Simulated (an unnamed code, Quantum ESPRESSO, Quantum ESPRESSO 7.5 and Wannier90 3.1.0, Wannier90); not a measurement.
# Ballistic channels from Wannier functions: straight Sn chain, spacing 2.75 Å

Aim: a Wannier model and the conductance steps that follow from it, for this wire: straight Sn chain, spacing 2.75 Å.

Method: plane-wave DFT, PBE, GBRV ultrasoft pseudopotentials (cross-check by the unnamed code with PAW datasets), in Quantum ESPRESSO 7.5 and Wannier90 3.1.0.

### 1. The structure

The cell holds 1 atom: 1 Sn. Cell: a = 8.000 Å, b = 8.000 Å, c = 2.750 Å, α = 90.0°, β = 90.0°, γ = 90.0°. Vacuum lies along a and b. The structure's axis is c.

### 2. Self-consistent run

The input, scf.in:

```
&control
  prefix = 'scf'
  outdir = './out'
  pseudo_dir = './pseudo'
  calculation = 'scf'
  tprnfor = .true.
/
&system
  ibrav = 0
  nat = 1
  ntyp = 1
  ecutwfc = 34
  ecutrho = 170
  occupations = 'smearing'
  smearing = 'mv'
  degauss = 0.005
/
&electrons
  conv_thr = 1e-07
  mixing_beta = 0.4
  electron_maxstep = 120
  mixing_mode = 'local-TF'
/
ATOMIC_SPECIES
  Sn  118.7100  sn_pbe_v1.4.uspp.F.UPF
CELL_PARAMETERS angstrom
  8.00000000000000 0.00000000000000 0.00000000000000
  0.00000000000000 8.00000000000000 0.00000000000000
  0.00000000000000 0.00000000000000 2.75000000000000
ATOMIC_POSITIONS crystal
  Sn  0.000000000000 0.000000000000 0.000000000000
K_POINTS automatic
  1 1 28 0 0 0
```

Command:

```console
OMP_NUM_THREADS=1 mpirun -n 2 pw.x -nk 2 -in scf.in > scf.out
```

Log:

```text
Program PWSCF v.7.5 starts
[citation notice left out]

     Parallel version (MPI & OpenMP), running on       2 processor cores
     Number of MPI processes:                 2
     Threads/MPI process:                     1

     MPI processes distributed on     1 nodes
[...]
Current dimensions of program PWSCF are:
     Max number of different atomic species (ntypx) = 10
     Max number of k-points (npk) =  40000
     Max angular momentum in pseudopotentials (lmaxx) =  4
     Message from routine setup:
     using ibrav=0 with symmetry is DISCOURAGED, use correct ibrav instead

     K-points division:     npool     =       2
     Subspace diagonalization in iterative solution of the eigenvalue problem:
     a serial algorithm will be used

     G-vector sticks info
     --------------------
     sticks:   dense  smooth     PW     G-vecs:    dense   smooth      PW
     Sum        3093    2469    749                44473    31823    5375

     Using Slab Decomposition

     bravais-lattice index     =            0
     lattice parameter (alat)  =      15.1178  a.u.
     unit-cell volume          =    1187.7069 (a.u.)^3
     number of atoms/cell      =            1
     number of atomic types    =            1
     number of electrons       =        14.00
     number of Kohn-Sham states=           11
     kinetic-energy cutoff     =      34.0000  Ry
     charge density cutoff     =     170.0000  Ry
     scf convergence threshold =      1.0E-07
     mixing beta               =       0.4000
     number of iterations used =            8  local-TF  mixing
     Exchange-correlation=  SLA  PW   PBX  PBC
                           (   1   4   3   4   0   0   0)

     celldm(1)=  15.117809  celldm(2)=   0.000000  celldm(3)=   0.000000
     celldm(4)=   0.000000  celldm(5)=   0.000000  celldm(6)=   0.000000

     crystal axes: (cart. coord. in units of alat)
               a(1) = (   1.000000   0.000000   0.000000 )
               a(2) = (   0.000000   1.000000   0.000000 )
               a(3) = (   0.000000   0.000000   0.343750 )

     reciprocal axes: (cart. coord. in units 2 pi/alat)
               b(1) = (  1.000000  0.000000  0.000000 )
               b(2) = (  0.000000  1.000000  0.000000 )
               b(3) = (  0.000000  0.000000  2.909091 )

     PseudoPot. # 1 for Sn read from file:
     ./pseudo/sn_pbe_v1.4.uspp.F.UPF
     Pseudo is Ultrasoft + core correction, Zval = 14.0
     Generated by new atomic code, or converted to UPF format
     Using radial grid of  891 points,  6 beta functions with:
                l(1) =   0
                l(2) =   0
                l(3) =   1
                l(4) =   1
                l(5) =   2
                l(6) =   2
     Q(r) pseudized with  8 coefficients,  rinner =    1.350   1.350   1.350
                                                       1.350   1.350

     atomic species   valence    mass     pseudopotential
     Sn               14.00   118.71000     Sn( 1.00)

     16 Sym. Ops., with inversion, found

   Cartesian axes

     site n.     atom                  positions (alat units)
         1        Sn     tau(   1) = (   0.0000000   0.0000000   0.0000000  )

     number of k points=    15  Marzari-Vanderbilt smearing, width (Ry)=  0.0050
                       cart. coord. in units 2pi/alat
        k(    1) = (   0.0000000   0.0000000   0.0000000), wk =   0.0714286
        k(    2) = (   0.0000000   0.0000000   0.1038961), wk =   0.1428571
        k(    3) = (   0.0000000   0.0000000   0.2077922), wk =   0.1428571
        k(    4) = (   0.0000000   0.0000000   0.3116883), wk =   0.1428571
        k(    5) = (   0.0000000   0.0000000   0.4155844), wk =   0.1428571
        k(    6) = (   0.0000000   0.0000000   0.5194805), wk =   0.1428571
        k(    7) = (   0.0000000   0.0000000   0.6233766), wk =   0.1428571
        k(    8) = (   0.0000000   0.0000000   0.7272727), wk =   0.1428571
        k(    9) = (   0.0000000   0.0000000   0.8311688), wk =   0.1428571
        k(   10) = (   0.0000000   0.0000000   0.9350649), wk =   0.1428571
[...]
k(   15) = (   0.0000000   0.0000000  -1.4545455), wk =   0.0714286

     Dense  grid:    44473 G-vectors     FFT dimensions: (  64,  64,  24)

     Smooth grid:    31823 G-vectors     FFT dimensions: (  60,  60,  20)

     Estimated max dynamical RAM per process >      97.08 MB

     Estimated total dynamical RAM >     183.31 MB

     Initial potential from superposition of free atoms

     starting charge      13.0000, renormalised to      14.0000

     negative rho (up, down):  2.953E-05 0.000E+00
     Starting wfcs are    9 randomized atomic wfcs +    2 random wfcs

     total cpu time spent up to now is        0.5 secs

     per-process dynamical memory:    30.9 Mb

     Self-consistent Calculation

     iteration #  1     ecut=    34.00 Ry     beta= 0.40
     Davidson diagonalization with overlap
     ethr =  1.00E-02,  avg # of iterations =  8.1

     negative rho (up, down):  2.539E-02 0.000E+00

     total cpu time spent up to now is        1.5 secs

     total energy              =    -159.41239718 Ry
     estimated scf accuracy    <       1.31619459 Ry

     iteration #  2     ecut=    34.00 Ry     beta= 0.40
[...]
negative rho (up, down):  1.018E-01 0.000E+00

[...]
total energy              =    -158.99101127 Ry
     estimated scf accuracy    <       0.71674171 Ry

     iteration #  3     ecut=    34.00 Ry     beta= 0.40
[...]
negative rho (up, down):  9.065E-02 0.000E+00

[...]
total energy              =    -159.13896610 Ry
     estimated scf accuracy    <       0.04594636 Ry

     iteration #  4     ecut=    34.00 Ry     beta= 0.40
[...]
negative rho (up, down):  6.033E-02 0.000E+00

[...]
total energy              =    -159.13473184 Ry
     estimated scf accuracy    <       0.01341997 Ry

     iteration #  5     ecut=    34.00 Ry     beta= 0.40
[...]
negative rho (up, down):  7.047E-02 0.000E+00

[...]
total energy              =    -159.14576650 Ry
     estimated scf accuracy    <       0.00627128 Ry

     iteration #  6     ecut=    34.00 Ry     beta= 0.40
[...]
negative rho (up, down):  4.521E-03 0.000E+00

[...]
total energy              =    -159.13370966 Ry
     estimated scf accuracy    <       0.02300983 Ry

     iteration #  7     ecut=    34.00 Ry     beta= 0.40
[...]
c_bands:  1 eigenvalues not converged
[...]
negative rho (up, down):  3.246E-03 0.000E+00

[...]
total energy              =    -159.13433589 Ry
     estimated scf accuracy    <       0.00245437 Ry

     iteration #  8     ecut=    34.00 Ry     beta= 0.40
[...]
negative rho (up, down):  5.778E-04 0.000E+00

[...]
total energy              =    -159.13492133 Ry
     estimated scf accuracy    <       0.00015339 Ry

     iteration #  9     ecut=    34.00 Ry     beta= 0.40
[...]
negative rho (up, down):  2.798E-05 0.000E+00

[...]
total energy              =    -159.13495033 Ry
     estimated scf accuracy    <       0.00001763 Ry

     iteration # 10     ecut=    34.00 Ry     beta= 0.40
[...]
negative rho (up, down):  3.468E-06 0.000E+00

[...]
total energy              =    -159.13494459 Ry
     estimated scf accuracy    <       0.00001775 Ry

     iteration # 11     ecut=    34.00 Ry     beta= 0.40
[...]
negative rho (up, down):  7.173E-07 0.000E+00

[...]
total energy              =    -159.13494439 Ry
     estimated scf accuracy    <       0.00000209 Ry

     iteration # 12     ecut=    34.00 Ry     beta= 0.40
[...]
negative rho (up, down):  1.029E-06 0.000E+00

[...]
End of self-consistent calculation

          k = 0.0000 0.0000 0.0000 (  3949 PWs)   bands (ev):

   -23.7349 -23.3010 -23.3001 -23.1141 -23.1141 -10.3544  -2.8696  -2.8696
     1.0429   2.3029   3.4552

          k = 0.0000 0.0000 0.1039 (  3957 PWs)   bands (ev):

   -23.7247 -23.3007 -23.2999 -23.1182 -23.1182 -10.3291  -2.8409  -2.8409
     1.0676   2.3278   3.4796

          k = 0.0000 0.0000 0.2078 (  3961 PWs)   bands (ev):

   -23.6954 -23.2993 -23.2987 -23.1299 -23.1299 -10.2531  -2.7550  -2.7550
     1.1417   2.4026   3.5534

          k = 0.0000 0.0000 0.3117 (  3969 PWs)   bands (ev):

   -23.6479 -23.2971 -23.2965 -23.1489 -23.1488 -10.1259  -2.6128  -2.6128
     1.2650   2.5273   3.6754

          k = 0.0000 0.0000 0.4156 (  3953 PWs)   bands (ev):

   -23.5838 -23.2943 -23.2937 -23.1730 -23.1730  -9.9465  -2.4155  -2.4155
     1.4371   2.7019   3.8464

          k = 0.0000 0.0000 0.5195 (  3942 PWs)   bands (ev):

   -23.5071 -23.2906 -23.2901 -23.2021 -23.2021  -9.7137  -2.1650  -2.1650
     1.6564   2.9264   4.0665

[...]
the Fermi energy is    -2.1361 ev

!    total energy              =    -159.13494489 Ry
     estimated scf accuracy    <          9.9E-09 Ry
     smearing contrib. (-TS)   =      -0.00003625 Ry
     internal energy E=F+TS    =    -159.13490863 Ry

     The total energy is F=E-TS. E is the sum of the following terms:
     one-electron contribution =    -185.89620718 Ry
     hartree contribution      =      96.68399800 Ry
     xc contribution           =     -42.87105962 Ry
     ewald contribution        =     -27.05163984 Ry

     convergence has been achieved in  12 iterations

     negative rho (up, down):  1.029E-06 0.000E+00

     Forces acting on atoms (cartesian axes, Ry/au):

     atom    1 type  1   force =     0.00000000    0.00000000    0.00000000

     Total force =     0.000000     Total SCF correction =     0.000000

[...]
=------------------------------------------------------------------------------=
   JOB DONE.
=------------------------------------------------------------------------------=
```

Elapsed: 11 s, on 2 MPI ranks of Arm Neoverse V1, shared host; peak memory 0.15 GiB; 21 s of CPU time.

Read from the output:

```
free energy  : -2165.1412 eV
Fermi energy : -2.136 eV
```

The program's own clock; routines nest. Time by routine:

```
  routine  wall time (s)  calls
    PWSCF          10.07      1
electrons            9.4      1
  c_bands           4.67     12
  cegterg           4.38     96
    h_psi            3.6    501
     fftw           3.48   7398
 vloc_psi           3.33    501
 sum_band           1.68     12
  mix_rho           1.65     12
     newd           1.01     13
     ffts           0.81   1268
 v_of_rho           0.46     13
 init_run           0.43      1
      fft           0.24    178
```

The run needed 12 iterations to bring the estimated error under 1e-07 Ry.

### 3. Full uniform mesh without symmetry

Wannier90 needs the states on a whole uniform mesh, listed point by point, without symmetry.

The input, nscf.in:

```
&control
  prefix = 'nscf'
  outdir = './out'
  pseudo_dir = './pseudo'
  calculation = 'nscf'
/
&system
  ibrav = 0
  nat = 1
  ntyp = 1
  ecutwfc = 34
  ecutrho = 170
  occupations = 'smearing'
  smearing = 'mv'
  degauss = 0.005
  nosym = .true.
  noinv = .true.
  nbnd = 17
/
&electrons
  conv_thr = 1e-09
  mixing_beta = 0.4
  electron_maxstep = 120
  mixing_mode = 'local-TF'
  diago_full_acc = .true.
/
ATOMIC_SPECIES
  Sn  118.7100  sn_pbe_v1.4.uspp.F.UPF
CELL_PARAMETERS angstrom
  8.00000000000000 0.00000000000000 0.00000000000000
  0.00000000000000 8.00000000000000 0.00000000000000
  0.00000000000000 0.00000000000000 2.75000000000000
ATOMIC_POSITIONS crystal
  Sn  0.000000000000 0.000000000000 0.000000000000
K_POINTS crystal
14
  0.0000000000 0.0000000000 0.0000000000 0.0714285714
  0.0000000000 0.0000000000 0.0714285714 0.0714285714
  0.0000000000 0.0000000000 0.1428571429 0.0714285714
  0.0000000000 0.0000000000 0.2142857143 0.0714285714
  0.0000000000 0.0000000000 0.2857142857 0.0714285714
  0.0000000000 0.0000000000 0.3571428571 0.0714285714
  0.0000000000 0.0000000000 0.4285714286 0.0714285714
  0.0000000000 0.0000000000 0.5000000000 0.0714285714
  0.0000000000 0.0000000000 0.5714285714 0.0714285714
  0.0000000000 0.0000000000 0.6428571429 0.0714285714
  0.0000000000 0.0000000000 0.7142857143 0.0714285714
  0.0000000000 0.0000000000 0.7857142857 0.0714285714
  0.0000000000 0.0000000000 0.8571428571 0.0714285714
  0.0000000000 0.0000000000 0.9285714286 0.0714285714
```

Command:

```console
cp -r out/scf.save out/nscf.save
cp out/scf.xml out/nscf.xml
OMP_NUM_THREADS=1 mpirun -n 2 pw.x -nk 1 -in nscf.in > nscf.out
```

Log:

```text
[banner, memory and clock lines left out]
Program PWSCF v.7.5 starts
[citation notice left out]

[...]
bravais-lattice index     =            0
     lattice parameter (alat)  =      15.1178  a.u.
     unit-cell volume          =    1187.7069 (a.u.)^3
     number of atoms/cell      =            1
     number of atomic types    =            1
     number of electrons       =        14.00
     number of Kohn-Sham states=           17
     kinetic-energy cutoff     =      34.0000  Ry
     charge density cutoff     =     170.0000  Ry
     Exchange-correlation=  SLA  PW   PBX  PBC
                           (   1   4   3   4   0   0   0)

[...]
PseudoPot. # 1 for Sn read from file:
     ./pseudo/sn_pbe_v1.4.uspp.F.UPF
     Pseudo is Ultrasoft + core correction, Zval = 14.0
     Generated by new atomic code, or converted to UPF format
     Using radial grid of  891 points,  6 beta functions with:
                l(1) =   0
                l(2) =   0
                l(3) =   1
                l(4) =   1
                l(5) =   2
                l(6) =   2
     Q(r) pseudized with  8 coefficients,  rinner =    1.350   1.350   1.350
                                                       1.350   1.350

     atomic species   valence    mass     pseudopotential
     Sn               14.00   118.71000     Sn( 1.00)

     No symmetry found

[...]
number of k points=    14  Marzari-Vanderbilt smearing, width (Ry)=  0.0050
[...]
Dense  grid:    44473 G-vectors     FFT dimensions: (  64,  64,  24)

     Smooth grid:    31823 G-vectors     FFT dimensions: (  60,  60,  20)

     The potential is recalculated from file :
     ./out/nscf.save/charge-density

     negative rho (up, down):  1.029E-06 0.000E+00
     Starting wfcs are    9 randomized atomic wfcs +    8 random wfcs

     Band Structure Calculation
     Davidson diagonalization with overlap

     ethr =  7.14E-12,  avg # of iterations = 56.4

     End of band structure calculation

          k = 0.0000 0.0000 0.0000 (  3949 PWs)   bands (ev):

   -23.7341 -23.3004 -23.2994 -23.1134 -23.1134 -10.3540  -2.8694  -2.8694
     1.0442   2.3044   3.4553   3.9642   3.9642   4.5542   6.6706   6.6706
     7.2396

          k = 0.0000 0.0000 0.2078 (  3961 PWs)   bands (ev):

   -23.6947 -23.2986 -23.2980 -23.1292 -23.1292 -10.2528  -2.7548  -2.7548
     1.1430   2.4042   3.5531   4.0673   4.0673   4.6491   6.7751   6.7751
     7.3338

[...]
the Fermi energy is    -1.8802 ev
     (compare with:    -2.1361 eV, computed in scf)

[...]
```

Run time: 8.5 s. Hardware: 2 MPI ranks; peak memory 0.11 GiB; 17 s of CPU time.

Read from the output:

| Quantity | Value |
| --- | --- |
| Fermi energy | -1.880 eV |

The program's own clock; routines nest. Time by routine:

```
     routine  wall time (s)  calls
       PWSCF           7.93      1
   electrons           7.64      1
     c_bands           7.64      1
     cegterg           7.42     44
       h_psi           5.64    847
    vloc_psi            5.3    847
        fftw           4.86  15448
     cdiaghg           0.27    803
    init_run           0.19      1
h_psi:calbec           0.17    847
      calbec           0.17    847
       s_psi           0.14    847
  add_vuspsi           0.14    847
        newd           0.08      1
```

(Continued in part 2 of 5.)

[Logs are printed without paths, hosts, clocks, repeated set-up lines and the standing remarks that a program may print on its own settings, such as how far it seeks lower states.]

[Hosts, paths, dates, database ids (printed as entryN), source tags and the programs' standing remarks are cut or masked in the printed files.]

[Maps of the electrostatic potential energy from the unnamed code leave out the sawtooth potential of an applied field or a dipole correction, so their vacuum need not be flat; planar profiles and work functions include it.]
